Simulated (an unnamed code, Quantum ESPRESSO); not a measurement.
## Mode couplings of LiTa in the B2 ordering in a second program

Aim: mode couplings and λ of LiTa in the B2 ordering by double-delta sums in Quantum ESPRESSO. The first relaxation steps of the session are not shown, so no cell shown is the starting entry, unless a step says so.

Calculated with the unnamed code and Quantum ESPRESSO 7.5; DFT PBE, scalar-relativistic, plane waves, PAW, in the first sound run; inputs show where later runs differ.

The structure was built from a prototype and need not be the compound's stable phase.

## (1) The cell after earlier relaxation steps

It takes space group Pm-3m (No. 221, cubic). The conventional cell has a = 3.106 Å, b = 3.106 Å, c = 3.106 Å, α = 90.00°, β = 90.00°, γ = 90.00°. Nearest to Li lie 8 Ta at 2.69 Å. Nearest to Ta lie 8 Li at 2.69 Å. Farther neighbours are not listed.

Structure file:

```cif
data_structure
_symmetry_space_group_name_H-M 'Pm-3m'
_symmetry_Int_Tables_number 221
_cell_length_a 3.1063
_cell_length_b 3.1063
_cell_length_c 3.1063
_cell_angle_alpha 90.000
_cell_angle_beta 90.000
_cell_angle_gamma 90.000
_cell_volume 29.97
loop_
_atom_site_label
_atom_site_type_symbol
_atom_site_symmetry_multiplicity
_atom_site_Wyckoff_symbol
_atom_site_fract_x
_atom_site_fract_y
_atom_site_fract_z
_atom_site_occupancy
Li1 Li 1 a 0.00000 0.00000 0.00000 1
Ta1 Ta 1 b 0.50000 0.50000 0.50000 1
```

## (2) Relaxation

Lattice constant and positions set the bands and the force constants, so the cell is relaxed first. Earlier relaxation steps are not shown.

input.yaml

```yaml
crystal:
  lattice:
    - [3.1063345479, 0.0, 0.0]
    - [0.0, 3.1063345479, 0.0]
    - [0.0, 0.0, 3.1063345479]
  atoms:
    - { symbol: Li, position: [0.0, 0.0, 0.0] }
    - { symbol: Ta, position: [0.5, 0.5, 0.5] }
kpoints:
  mp_grid: { grid: [10, 10, 10] }
hamiltonian:
  xc: pbe
scf:
  occupations: { method: gaussian, width: 0.1 }
output:
  forces: true
  stress: true
  eigenvalues: true
relax:
  adjacent_minimum: "off"
  f_tol: 0.005
  max_steps: 80
  cell: { stress_tol: 0.05 }
```

Command:

```bash
$ dft run input.yaml --threads 4 --pin off --max-ram 8192MiB --backend cpu --events-out ev --progress --plain --runs-dir out
```

Numbers of over 12 decimals in the logs are rounded to 6 here.

The log of the run:

```text
[the first part of the log is left out]
  E_hartree    = 273.470612
  E_xc         = -228.082506
  E_vxc        = -216.411844  (∫ρ·V_xc dr)
  E_paw        = -8416.985745  (= ΣΔE_a)
  E_vpaw       = -124.454965  (= ΣTr[D̂ρ^β])
  E_aug_tail   = 0.000189  (compensation charges beyond the density's cutoff)
  E_ewald      = -1312.783329
  E_smearing   = -0.008033  (= −TS)
  E_closure    = 0.000000  (closes the sum)
  Σ components = -10135.584135   (vs F -10135.584135, Δ=0.00e0)
--- Forces (eV/Å), atoms counted from 1 ---
  atom   1  Li     0.00000000    -0.00000000    -0.00000000
  atom   2  Ta     0.00000000     0.00000000    -0.00000000
  max |Σ_I F_I| component: 2.95e-29 eV/Å
--- Stress (GPa, compression-positive) ---
       -0.005341       0.000000       0.000000
        0.000000      -0.005341       0.000000
        0.000000       0.000000      -0.005341
  P = ⅓ Tr σ = -0.0053 GPa (-0.053 kbar)
--- Band table (eV; the first three rows and the last of 56) ---
  k-point 0: bands = ["-55.5768", "-32.0184", "-21.8776", "-21.8776", "-21.8776", "5.8327", "10.4332", "10.4332", "15.9277", "15.9277", "15.9277", "19.8490"]
  k-point 1: bands = ["-55.5752", "-32.0181", "-21.9120", "-21.8746", "-21.8746", "6.0042", "10.4964", "10.5483", "15.4996", "15.4996", "15.9531", "19.4812"]
  k-point 2: bands = ["-55.5710", "-32.0173", "-22.0009", "-21.8667", "-21.8667", "6.4564", "10.6688", "10.8670", "14.6750", "14.6750", "16.0205", "18.7315"]
  k-point 55: bands = ["-55.5276", "-31.9982", "-22.1536", "-22.1536", "-22.1536", "9.7481", "9.7481", "9.7481", "17.8000", "17.8000", "18.4970", "18.4970"]
--- Relaxed structure (3 steps of the walk, 2 accepted, 1 SCFs on fresh bases) ---
  F+E_penalty+E_count = -10135.58413533 eV   max|allowed force component| = 1.473e-29 eV/Å   (the final SCF, on the basis selected at the relaxed cell)
  cell:  # Å, volume = 30.1641 Å³
    - [3.112888, 0, 0.0]
    - [0, 3.112888, 0.0]
    - [0, 0.0, 3.112888]
  atoms:
    - { symbol: Li, position: [0, 0, 0] }
    - { symbol: Ta, position: [0.500000, 0.500000, 0.500000] }
```

The job ended after 1.8 s (4 threads of Arm Neoverse V1, shared host; peak memory 0.32 GiB; 6 s of CPU time).

The steps of the relaxation:

```csv
step,energy less that of the first step (eV),largest force component (eV/Å),pressure (GPa),volume (Å³)
1,0.0000,0.0000,0.66,29.97
2,0.0002,0.0000,-0.77,30.39
3,-0.0003,0.0000,-0.01,30.16
4,-0.0004,0.0000,-0.01,30.16
```

The log counts 1 steps on a newly chosen plane-wave basis, not all of them marked here; energy and pressure can jump at such steps. Relaxation step 2 was tried and not accepted.

```csv
"conventional cell, symmetrised",before,after,change
a (Å),3.106,3.113,+0.2 %
b (Å),3.106,3.113,+0.2 %
c (Å),3.106,3.113,+0.2 %
volume (Å³/atom),14.99,15.08,+0.6 %
```

Final coordinates:

```cif
data_structure
_symmetry_space_group_name_H-M 'P 1'
_symmetry_Int_Tables_number 1
_cell_length_a 3.1129
_cell_length_b 3.1129
_cell_length_c 3.1129
_cell_angle_alpha 90.000
_cell_angle_beta 90.000
_cell_angle_gamma 90.000
_cell_volume 30.16
loop_
_atom_site_label
_atom_site_type_symbol
_atom_site_fract_x
_atom_site_fract_y
_atom_site_fract_z
_atom_site_occupancy
Li1 Li 0.00000 0.00000 0.00000 1
Ta2 Ta 0.50000 0.50000 0.50000 1
```

This step gave:

- pressure: -0.005341 GPa
- volume per atom: 15.08 Å³
- metallic on mesh: yes
- gap on the k-mesh: 0 eV

The largest force is now zero by symmetry and the largest stress component 0.0053 GPa.

## (3) Second program, ground state

ph.x needs a tightly converged ground state on the same k mesh; the cell is that of the step before.

This step: DFT PBE, scalar-relativistic, plane waves, GBRV ultrasoft pseudopotentials (Quantum ESPRESSO 7.5).

pw.in

```
&CONTROL
  calculation = 'scf'
  prefix      = 'x'
  outdir      = './tmp'
  pseudo_dir  = './pseudo'
  tprnfor     = .true.
  tstress     = .true.
/
&SYSTEM
  ibrav       = 1
  celldm(1)   = 5.88250521
  nat         = 2
  ntyp        = 2
  ecutwfc     = 52.0
  ecutrho     = 416.0
  occupations = 'smearing'
  smearing    = 'fd'
  degauss     = 0.00734986
  nbnd        = 17
/
&ELECTRONS
  conv_thr    = 1.0d-11
  mixing_beta = 0.5
/
ATOMIC_SPECIES
 Li      6.9400  Li.upf
 Ta    180.9479  Ta.upf
ATOMIC_POSITIONS crystal
 Li     0.000000000   0.000000000   0.000000000
 Ta     0.500000000   0.500000000   0.500000000
K_POINTS automatic
 6 6 6 0 0 0
```

Command:

```bash
$ OMP_NUM_THREADS=1 mpirun -n 4 pw.x -nk 4 -in pw.in > pw.x.log
```

The log of the run:

```text
Program PWSCF v.7.5

     This program is part of the open-source Quantum ESPRESSO suite
     for quantum simulation of materials; please cite
         "P. Giannozzi et al., J. Phys.:Condens. Matter 21 395502 (2009);
         "P. Giannozzi et al., J. Phys.:Condens. Matter 29 465901 (2017);
         "P. Giannozzi et al., J. Chem. Phys. 152 154105 (2020);
     in publications or presentations arising from this work. More details at

     G-vector sticks info
     --------------------
     sticks:   dense  smooth     PW     G-vecs:    dense   smooth      PW
     Sum        1137     577    185                29039    10395    1863

     Using Slab Decomposition

     bravais-lattice index     =            1
     lattice parameter (alat)  =       5.8825  a.u.
     unit-cell volume          =     203.5574 (a.u.)^3
     number of atoms/cell      =            2
     number of atomic types    =            2
     number of electrons       =        16.00
     number of Kohn-Sham states=           17
     kinetic-energy cutoff     =      52.0000  Ry
     charge density cutoff     =     416.0000  Ry
     scf convergence threshold =      1.0E-11
     mixing beta               =       0.5000
     number of iterations used =            8  plain     mixing
     Exchange-correlation= SLA  PW   PBE  PBE
                           (   1   4   3   4   0   0   0)

     celldm(1)=   5.882505  celldm(2)=   0.000000  celldm(3)=   0.000000
     celldm(4)=   0.000000  celldm(5)=   0.000000  celldm(6)=   0.000000

     crystal axes: (cart. coord. in units of alat)
               a(1) = (   1.000000   0.000000   0.000000 )
               a(2) = (   0.000000   1.000000   0.000000 )
               a(3) = (   0.000000   0.000000   1.000000 )

     reciprocal axes: (cart. coord. in units 2 pi/alat)
               b(1) = (  1.000000  0.000000  0.000000 )
               b(2) = (  0.000000  1.000000  0.000000 )
               b(3) = (  0.000000  0.000000  1.000000 )

     PseudoPot. # 1 for Li read from file:
     ./pseudo/Li.upf
     Pseudo is Ultrasoft, Zval =  3.0
     Using radial grid of  751 points,  5 beta functions with:
                l(1) =   0
                l(2) =   0
                l(3) =   0
                l(4) =   1
                l(5) =   1
     Q(r) pseudized with 10 coefficients,  rinner =    1.150   1.150   1.150

     PseudoPot. # 2 for Ta read from file:
     ./pseudo/Ta.upf
     Pseudo is Ultrasoft + core correction, Zval = 13.0
     Using radial grid of  921 points,  7 beta functions with:
                l(1) =   0
                l(2) =   0
                l(3) =   1
                l(4) =   1
                l(5) =   2
                l(6) =   2
                l(7) =   3
     Q(r) pseudized with  6 coefficients,  rinner =    1.300   1.300   1.300
                                                       1.300   1.300   1.300
                                                       1.300

     atomic species   valence    mass     pseudopotential
     Li                3.00     6.94000     Li( 1.00)
     Ta               13.00   180.94790     Ta( 1.00)

     48 Sym. Ops., with inversion, found

   Cartesian axes

     site n.     atom                  positions (alat units)
         1        Li     tau(   1) = (   0.0000000   0.0000000   0.0000000  )
         2        Ta     tau(   2) = (   0.5000000   0.5000000   0.5000000  )

     number of k points=    20  Fermi-Dirac smearing, width (Ry)=  0.0073
                       cart. coord. in units 2pi/alat
        k(    1) = (   0.0000000   0.0000000   0.0000000), wk =   0.0092593
        k(    2) = (   0.0000000   0.0000000   0.1666667), wk =   0.0555556
        k(    3) = (   0.0000000   0.0000000   0.3333333), wk =   0.0555556
        k(    4) = (   0.0000000   0.0000000  -0.5000000), wk =   0.0277778
        k(    5) = (   0.0000000   0.1666667   0.1666667), wk =   0.1111111
        k(    6) = (   0.0000000   0.1666667   0.3333333), wk =   0.2222222
        k(    7) = (   0.0000000   0.1666667  -0.5000000), wk =   0.1111111
        k(    8) = (   0.0000000   0.3333333   0.3333333), wk =   0.1111111
        k(    9) = (   0.0000000   0.3333333  -0.5000000), wk =   0.1111111
        k(   10) = (   0.0000000  -0.5000000  -0.5000000), wk =   0.0277778
        k(   11) = (   0.1666667   0.1666667   0.1666667), wk =   0.0740741
        k(   12) = (   0.1666667   0.1666667   0.3333333), wk =   0.2222222
        k(   13) = (   0.1666667   0.1666667  -0.5000000), wk =   0.1111111
        k(   14) = (   0.1666667   0.3333333   0.3333333), wk =   0.2222222
        k(   15) = (   0.1666667   0.3333333  -0.5000000), wk =   0.2222222
        k(   16) = (   0.1666667  -0.5000000  -0.5000000), wk =   0.0555556
        k(   17) = (   0.3333333   0.3333333   0.3333333), wk =   0.0740741
        k(   18) = (   0.3333333   0.3333333  -0.5000000), wk =   0.1111111
        k(   19) = (   0.3333333  -0.5000000  -0.5000000), wk =   0.0555556
        k(   20) = (  -0.5000000  -0.5000000  -0.5000000), wk =   0.0092593

     Dense  grid:    29039 G-vectors     FFT dimensions: (  40,  40,  40)

     Smooth grid:    10395 G-vectors     FFT dimensions: (  27,  27,  27)

     Initial potential from superposition of free atoms

     starting charge      15.5481, renormalised to      16.0000

     negative rho (up, down):  9.780E-02 0.000E+00
     Starting wfcs are   18 randomized atomic wfcs

     Self-consistent Calculation

     iteration #  1     ecut=    52.00 Ry     beta= 0.50
     Davidson diagonalization with overlap
     ethr =  1.00E-02,  avg # of iterations =  4.5

     negative rho (up, down):  9.786E-02 0.000E+00

     total energy              =    -156.20144825 Ry
     estimated scf accuracy    <       0.27561142 Ry

     iteration #  2     ecut=    52.00 Ry     beta= 0.50
     Davidson diagonalization with overlap
     ethr =  1.72E-03,  avg # of iterations =  1.9

     negative rho (up, down):  9.872E-02 0.000E+00

     total energy              =    -156.25892357 Ry
     estimated scf accuracy    <       0.00507795 Ry

     iteration #  3     ecut=    52.00 Ry     beta= 0.50
     Davidson diagonalization with overlap
     ethr =  3.17E-05,  avg # of iterations =  3.0

     negative rho (up, down):  9.939E-02 0.000E+00

     total energy              =    -156.25932624 Ry
     estimated scf accuracy    <       0.00092750 Ry

     iteration #  4     ecut=    52.00 Ry     beta= 0.50
     Davidson diagonalization with overlap
     ethr =  5.80E-06,  avg # of iterations =  2.2

     negative rho (up, down):  9.951E-02 0.000E+00

     total energy              =    -156.25940293 Ry
     estimated scf accuracy    <       0.00001959 Ry

     iteration #  5     ecut=    52.00 Ry     beta= 0.50
     Davidson diagonalization with overlap
     ethr =  1.22E-07,  avg # of iterations =  2.4

     negative rho (up, down):  9.956E-02 0.000E+00

     total energy              =    -156.25940680 Ry
     estimated scf accuracy    <       0.00000196 Ry

     iteration #  6     ecut=    52.00 Ry     beta= 0.50
     Davidson diagonalization with overlap
     ethr =  1.23E-08,  avg # of iterations =  2.0

     negative rho (up, down):  9.956E-02 0.000E+00

     total energy              =    -156.25940712 Ry
     estimated scf accuracy    <       0.00000012 Ry

     iteration #  7     ecut=    52.00 Ry     beta= 0.50
     Davidson diagonalization with overlap
     ethr =  7.75E-10,  avg # of iterations =  2.1

     negative rho (up, down):  9.956E-02 0.000E+00

     total energy              =    -156.25940714 Ry
     estimated scf accuracy    <       0.00000001 Ry

     iteration #  8     ecut=    52.00 Ry     beta= 0.50
     Davidson diagonalization with overlap
     ethr =  8.24E-11,  avg # of iterations =  1.8

     negative rho (up, down):  9.956E-02 0.000E+00

     total energy              =    -156.25940714 Ry
     estimated scf accuracy    <          2.4E-10 Ry

     iteration #  9     ecut=    52.00 Ry     beta= 0.50
     Davidson diagonalization with overlap
     ethr =  1.50E-12,  avg # of iterations =  3.2

     negative rho (up, down):  9.956E-02 0.000E+00

     End of self-consistent calculation

          k = 0.0000 0.0000 0.0000 (  1309 PWs)   bands (ev):

   -55.6899 -32.1346 -21.9579 -21.9579 -21.9579   5.7560  10.3785  10.3785
    15.8775  15.8775  15.8775  19.7738  19.7738  19.7738  27.9426  27.9426
    30.6359

          k = 0.0000 0.0000 0.1667 (  1289 PWs)   bands (ev):

   -55.6857 -32.1338 -22.0471 -21.9500 -21.9500   6.2068  10.5473  10.6858
    14.9030  14.9030  15.9446  18.9133  21.1211  21.1211  25.6921  28.7291
    31.0463

          k = 0.0000 0.0000 0.3333 (  1310 PWs)   bands (ev):

   -55.6775 -32.1321 -22.2217 -21.9342 -21.9342   7.1259  10.9204  11.3450
    13.6718  13.6718  16.0829  17.9621  23.2756  23.5535  23.5535  28.2592
    29.5225

          k = 0.0000 0.0000-0.5000 (  1278 PWs)   bands (ev):

   -55.6733 -32.1312 -22.3070 -21.9262 -21.9262   7.6007  11.1290  11.6404
    13.2028  13.2028  16.1543  17.9235  22.3479  25.9055  25.9055  26.8638
    26.8639

          k = 0.0000 0.1667 0.1667 (  1295 PWs)   bands (ev):

   -55.6816 -32.1325 -22.0398 -22.0386 -21.9422   6.6879  10.7743  10.9291
    13.9922  14.7856  15.3382  19.1202  20.9695  22.2741  25.6258  28.6589
    30.1915

          k = 0.0000 0.1667 0.3333 (  1290 PWs)   bands (ev):

   -55.6733 -32.1301 -22.2137 -22.0233 -21.9265   7.6889  11.0914  11.4211
    13.1084  13.8228  15.3727  18.2047  22.2233  23.9541  24.3297  28.0989
    29.3115

          k = 0.0000 0.1667-0.5000 (  1278 PWs)   bands (ev):

   -55.6692 -32.1289 -22.2991 -22.0153 -21.9187   8.2388  11.0219  11.5349
    13.2281  13.3806  15.4809  17.9228  23.0024  23.0675  25.8594  27.0923
    27.4929

          k = 0.0000 0.3333 0.3333 (  1292 PWs)   bands (ev):

   -55.6652 -32.1261 -22.1983 -22.1973 -21.9113   8.8878  10.6098  12.2399
    12.7788  14.0497  14.4114  18.0094  20.9070  24.4114  24.5376  28.6046
    28.8439

          k = 0.0000 0.3333-0.5000 (  1290 PWs)   bands (ev):

[...]
28.7309

          k = 0.0000-0.5000-0.5000 (  1308 PWs)   bands (ev):

[...]
26.4722

          k = 0.1667 0.1667 0.1667 (  1298 PWs)   bands (ev):

[...]
28.0213

          k = 0.1667 0.1667 0.3333 (  1287 PWs)   bands (ev):

[...]
29.5693

          k = 0.1667 0.1667-0.5000 (  1280 PWs)   bands (ev):

[...]
27.7905

          k = 0.1667 0.3333 0.3333 (  1279 PWs)   bands (ev):

[...]
27.8982

          k = 0.1667 0.3333-0.5000 (  1288 PWs)   bands (ev):

[...]
27.1579

          k = 0.1667-0.5000-0.5000 (  1284 PWs)   bands (ev):

[...]
26.2919

          k = 0.3333 0.3333 0.3333 (  1277 PWs)   bands (ev):

   -55.6530 -32.1203 -22.1740 -22.1676 -22.1676   9.8338  10.7419  10.7419
    13.8763  14.2735  14.2735  21.1292  21.1292  22.9842  23.8175  25.9804
    25.9804

          k = 0.3333 0.3333-0.5000 (  1298 PWs)   bands (ev):

   -55.6490 -32.1183 -22.2536 -22.1630 -22.1578   9.9961  10.3370  10.4087
    14.1975  14.3431  16.9300  18.3604  22.5225  22.5809  23.7574  24.4491
    26.4328

          k = 0.3333-0.5000-0.5000 (  1304 PWs)   bands (ev):

   -55.6449 -32.1164 -22.2437 -22.2437 -22.1506   9.6904  10.1690  10.1690
    14.3608  17.5723  17.5723  17.7123  19.8663  22.0009  24.9704  25.4376
    25.4376

          k =-0.5000-0.5000-0.5000 (  1328 PWs)   bands (ev):

   -55.6410 -32.1146 -22.2332 -22.2332 -22.2332   9.6880   9.6880   9.6880
    17.7529  17.7529  18.4206  18.4206  18.4206  21.6687  23.3369  24.7747
    24.7747

     the Fermi energy is    12.2733 ev

!    total energy              =    -156.25940714 Ry
     estimated scf accuracy    <          1.7E-12 Ry
     smearing contrib. (-TS)   =      -0.00180507 Ry
     internal energy E=F+TS    =    -156.25760208 Ry

     The total energy is F=E-TS. E is the sum of the following terms:
     one-electron contribution =     -35.20290280 Ry
     hartree contribution      =      21.04171295 Ry
     xc contribution           =     -45.60861719 Ry
     ewald contribution        =     -96.48779504 Ry

     convergence has been achieved in   9 iterations

     negative rho (up, down):  9.956E-02 0.000E+00

     Forces acting on atoms (cartesian axes, Ry/au):

     atom    1 type  1   force =     0.00000000    0.00000000    0.00000000
     atom    2 type  2   force =     0.00000000    0.00000000    0.00000000

     Total force =     0.000000     Total SCF correction =     0.000000

     Computing stress (Cartesian axis) and pressure

     negative rho (up, down):  9.956E-02 0.000E+00
          total   stress  (Ry/bohr**3)                   (kbar)     P=       -7.63
  -0.00005184   0.00000000   0.00000000           -7.63        0.00        0.00
   0.00000000  -0.00005184   0.00000000            0.00       -7.63        0.00
   0.00000000   0.00000000  -0.00005184            0.00        0.00       -7.63

     Writing all to output data dir ./tmp/x.save/ :
     XML data file, charge density, pseudopotentials, collected wavefunctions

   JOB DONE.
```

Numbers from this step:

```
pressure : -0.763 GPa
```

With these potentials, mesh and smearing the cell is at -0.76 GPa.

(Part 1 of 3 ends here.)

[Logs are printed without paths, hosts, clocks, repeated set-up lines and the standing remarks that a program may print on its own settings, such as how far it seeks lower states.]

[Hosts, paths, dates, database ids (printed as entryN), source tags and the programs' standing remarks are cut or masked in the printed files.]
